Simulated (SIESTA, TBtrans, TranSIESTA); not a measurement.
# Green-function transport: 5 Os atoms in a W chain

Wanted: T(E) and the current-voltage curve of 5 Os atoms in a W chain. The current runs along the third cell vector; the first and last atoms are layers of the leads.

Program: SIESTA 5.4.2, TranSIESTA 5.4.2 and TBtrans 5.4.2. Level of theory: PBEsol, numerical atomic orbitals (DZP), PseudoDojo norm-conserving files converted to PSML; Green functions with half-infinite leads, in the first sound run; inputs show where later runs differ. Results are calculated unless marked as measured.

## Step 1: Starting point

The cell holds 17 atoms: 12 W and 5 Os. Its edges and angles: a = 9.000 Å, b = 9.000 Å, c = 38.371 Å, α = 90.0°, β = 90.0°, γ = 90.0°. Regions: left electrode layer, 4 atoms (4 W); scattering region, 9 atoms (4 W and 5 Os); right electrode layer, 4 atoms (4 W). Vacuum lies along a and b. The structure's axis is c.

As a file:

```xyz
17
Lattice="9.0000 0.0000 0.0000 0.0000 9.0000 0.0000 0.0000 0.0000 38.3712" Properties=species:S:1:pos:R:3
W     4.5000    4.5000    1.1250
W     4.5000    4.5000    3.3750
W     4.5000    4.5000    5.6250
W     4.5000    4.5000    7.8750
W     4.5000    4.5000   10.1250
W     4.5000    4.5000   12.3750
Os    4.5000    4.5000   14.6256
Os    4.5000    4.5000   16.9056
Os    4.5000    4.5000   19.1856
Os    4.5000    4.5000   21.4656
Os    4.5000    4.5000   23.7456
W     4.5000    4.5000   25.9962
W     4.5000    4.5000   28.2462
W     4.5000    4.5000   30.4962
W     4.5000    4.5000   32.7462
W     4.5000    4.5000   34.9962
W     4.5000    4.5000   37.2462
```

## Step 2: One principal layer of the lead

The half-infinite leads enter through self-energies, which come from the Hamiltonian of one bulk principal layer. This run also gives the lead's Fermi level, to which the junction is matched.

ELEC.fdf reads:

```
SystemLabel ELEC
NumberOfAtoms 4
NumberOfSpecies 2
%block ChemicalSpeciesLabel
  1 74 W
  2 76 Os
%endblock ChemicalSpeciesLabel
LatticeConstant 1.0 Ang
%block LatticeVectors
  9.000000 0.000000 0.000000
  0.000000 9.000000 0.000000
  0.000000 0.000000 9.000000
%endblock LatticeVectors
AtomicCoordinatesFormat Ang
%block AtomicCoordinatesAndAtomicSpecies
  4.500000 4.500000 1.125000 1
  4.500000 4.500000 3.375000 1
  4.500000 4.500000 5.625000 1
  4.500000 4.500000 7.875000 1
%endblock AtomicCoordinatesAndAtomicSpecies
XC.Functional GGA
XC.Authors PBEsol
PAO.BasisSize DZP
PAO.EnergyShift 0.01 Ry
PAO.SplitNorm 0.15
Mesh.Cutoff 300 Ry
ElectronicTemperature 300 K
Spin non-polarized
MaxSCFIterations 200
SCF.MustConverge true
SCF.DM.Tolerance 0.0001
SCF.H.Tolerance 0.001 eV
SCF.Mixer.Method Pulay
SCF.Mixer.Weight 0.1
SCF.Mixer.History 10
WriteMullikenPop 1
%block kgrid.MonkhorstPack
  1 0 0 0.0
  0 1 0 0.0
  0 0 34 0.0
%endblock kgrid.MonkhorstPack
Diag.ParallelOverK true
TS.HS.Save true
TS.DE.Save true
```

On the command line:

```console
$ OMP_NUM_THREADS=1 mpirun -n 4 siesta ELEC.fdf > main.lead.out
```

What it wrote:

```text
[set-up: chosen lines alone; mixer, timer, moment and ruler lines and repeats of a warning are left out throughout]
                           *  WELCOME TO SIESTA  *
reinit: Reading from file ELEC.fdf
reinit: System Label: ELEC
Semicore shell(s) with  8 electrons included in the valence for W
Semicore shell(s) with  8 electrons included in the valence for Os
%block PAO.Basis                 # Define Basis set
# WARNING: This information might be incomplete!
W                     5                    # Species label, number of l-shells
 n=5   0   1                         # n, l, Nzeta
   2.777
   1.000
 n=6   0   2                         # n, l, Nzeta
   6.655      4.917
   1.000      1.000
 n=5   1   1                         # n, l, Nzeta
   3.293
   1.000
 n=6   1   1                         # n, l, Nzeta
   6.655
   1.000
 n=5   2   2                         # n, l, Nzeta
   5.635      3.909
   1.000      1.000
Os                    5                    # Species label, number of l-shells
 n=5   0   1                         # n, l, Nzeta
   2.625
   1.000
 n=6   0   2                         # n, l, Nzeta
   6.406      4.701
   1.000      1.000
 n=5   1   1                         # n, l, Nzeta
   3.094
   1.000
 n=6   1   1                         # n, l, Nzeta
   6.406
   1.000
 n=5   2   2                         # n, l, Nzeta
   5.047      3.452
   1.000      1.000
%endblock PAO.Basis
siesta: System type = chain
initatomlists: Number of atoms, orbitals, and projectors:      4    76   128
redata: Spin configuration                          = none
redata: Mesh Cutoff                                 =   300.0000 Ry
redata: Max. number of SCF Iter                     =      200
Total number of electrons:    56.000000
siesta: k-grid: Number of k-points = 18
Attempting to read DM from file... Failed...
InitMesh: MESH = 96 x 96 x 96 = 884736
InitMesh: Mesh cutoff (required, used) =   300.000   314.456 Ry
[...]
iscf     Eharris(eV)        E_KS(eV)     FreeEng(eV)     dDmax    Ef(eV) dHmax(eV)
   scf:    1    -8206.133856    -8220.873617    -8220.890991  0.815929 -2.321804  6.080395
   scf:    2    -8222.224951    -8221.572576    -8221.589992  0.078589 -2.599376  4.798393
   scf:    3    -8223.395811    -8222.708927    -8222.726171  0.238966 -3.563040  0.583637
   scf:    4    -8222.739139    -8222.735980    -8222.751613  0.043870 -3.776448  0.534628
   scf:    5    -8222.739364    -8222.748058    -8222.765888  0.045660 -3.587787  0.235045
   scf:    6    -8222.748608    -8222.748346    -8222.766201  0.002379 -3.597371  0.211059
   scf:    7    -8222.753172    -8222.752602    -8222.770215  0.013264 -3.636309  0.060444
   scf:    8    -8222.752499    -8222.752554    -8222.770082  0.000553 -3.638769  0.072523
   scf:    9    -8222.752484    -8222.752647    -8222.770536  0.003311 -3.627350  0.000904
mix: Pulay -- inversion failed, > SVD [rank/size] 5 / 8
   scf:   10    -8222.752642    -8222.752644    -8222.770536  0.000023 -3.627223  0.001408
   scf:   11    -8222.752650    -8222.752647    -8222.770536  0.000037 -3.627338  0.000617
SCF Convergence by DM+H criterion
max |DM_out - DM_in|         :     0.0000370819
max |H_out - H_in|      (eV) :     0.0006172739
SCF cycle converged after 11 iterations
[...]
siesta: E_KS(eV) =            -8222.7526
[...]
Max    0.000001    constrained
[...]
siesta: Final energy (eV):
siesta:  Band Struct. =   -1748.239713
siesta:       Kinetic =    2246.602315
siesta:       Hartree =    5842.546321
siesta:         Edftu =       0.000000
siesta:       Eso     =       0.000000
siesta:    Ext. field =       0.000000
siesta:         Exch. =   -1657.317233
siesta:         Corr. =    -125.002783
siesta:     Bulk bias =       0.000000
siesta:   Exch.-corr. =   -1782.320015
siesta:  Ion-electron =  -14452.261610
siesta:       Ion-ion =     -77.319657
siesta:       Ekinion =       0.000000
siesta: D3 dispersion =       0.000000
siesta:         Total =   -8222.752647
siesta:         Fermi =      -3.627338
[...]
WARNING: BASIS_ENTHALPY and BASIS_HARRIS_ENTHALPY files are deprecated. They will be removed in future releases.
[...]
Mulliken Atomic Populations:
Atom #   charge [q] valence [e]  Species
     1    -0.000000   14.000000  W
     2    -0.000000   14.000000  W
     3     0.000000   14.000000  W
     4     0.000000   14.000000  W
--------------------
 Total     0.000000
[...]
Job completed
Job completed
```

Run time: 5.3 s. Hardware: 4 MPI ranks of Arm Neoverse V1, shared host; peak memory 0.77 GiB.

This step gave:

```yaml
free_energy: -8222.7705 eV
fermi_energy: -3.627 eV
orbitals: 76
largest_coupling_past_the_next_principal_layer: 0 eV
```

SIESTA lists orbital radii in bohr. The longest on the lead's atoms, 6.66 bohr, is 3.52 Å, so two such orbitals overlap up to 7.04 Å; the nearest atoms of layers two apart are 11.25 Å apart. The projectors of the pseudopotentials let the Hamiltonian reach a little farther than the overlap.

A principal layer may touch only the next one. The stored Hamiltonian has no element past the next layer.

(Part 1 of 6 ends here.)

[Logs are printed without paths, hosts, clocks, repeated set-up lines and the standing remarks that a program may print on its own settings, such as how far it seeks lower states.]

[Hosts, paths, dates, database ids (printed as entryN), source tags and the programs' standing remarks are cut or masked in the printed files.]

[The hand estimate by Mott's formula is printed only where it lies within 25 % of the full integral.]
